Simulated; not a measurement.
Entries from a set of simulations; values are calculated unless marked as measured.

### How cost and error scale: generalised stacking fault on (111) (glide set) of a Ge-Si solid solution (72 atoms) repeated

The cell holds 72 atoms: 51 Ge and 21 Si. Cell: a = 6.849 Å, b = 11.862 Å, c = 19.704 Å, α = 90.0°, β = 83.3°, γ = 90.0°. It derives from Ge and Si. diamond-structure Ge (a = 5.5919 A), cell with z along [111], 1 x 3 x 2 periods; the third cell vector is tilted by 0.333 of 1/2[11-2] and lengthened by 0.2 A, so the cell holds one fault (glide set); displaced by a Gaussian of 0.01 A; 21 of 72 Ge sites given to Si at random (lattice constant by Vegard's rule between Ge and Si). The structure's axis is c.

```
method                                           : Kohn-Sham DFT, PBE, PAW (set soft_2), plane waves (and 1 further level or step)
program                                          : unnamed code
settings of one run                              : cutoff 420 eV, 5×3×2 k-mesh, Gaussian occupations, smearing width 0.025 eV, threads 4, outputs asked (dos, eigenvalues, forces, populations, stress), repeats 1×1×1, PAW set soft 2
cost                                             : 5 runs, 28 min in all on 4 threads of Arm Neoverse V2, shared host (the runs of this entry)
notes                                            : The program’s warnings: slots ram shed. In some support-function runs the search for missed states was left out or partial. The highest filled and lowest empty levels differ by 0.165 eV (on the run’s k-points); a semilocal functional tends to put such gaps too low. The geometry was built by rule, was displaced at random and isn’t relaxed at this level: its force components are 0.47 eV/Å r.m.s. The host structure and its lattice constant were typed by rule, without a check against the phase diagram.
free energy per atom                             : -3227.6748 eV/atom
density                                          : 4.485 g/cm³
pressure                                         : 2.164 GPa
r.m.s. force component                           : 0.4685 eV/Å
spacing of highest filled and lowest empty level : 0.1652 eV
wall time of the 5 DFT runs                      : 28 min
```

Repeating the cell at Γ samples more k-points: in plane waves the energy difference from the dense mesh goes from 93.5 meV/atom at 72 atoms to 66.9 at 144, and the force difference from 206 to 23 meV/Å. At equal size the support functions lie 1.1 meV/atom below plane waves, likely because their grid holds more waves than 420 eV; no run tests this.

[Logs are printed without paths, hosts, clocks, repeated set-up lines and the standing remarks that a program may print on its own settings, such as how far it seeks lower states.]

[Hosts, paths, dates, database ids (printed as entryN), source tags and the programs' standing remarks are cut or masked in the printed files.]
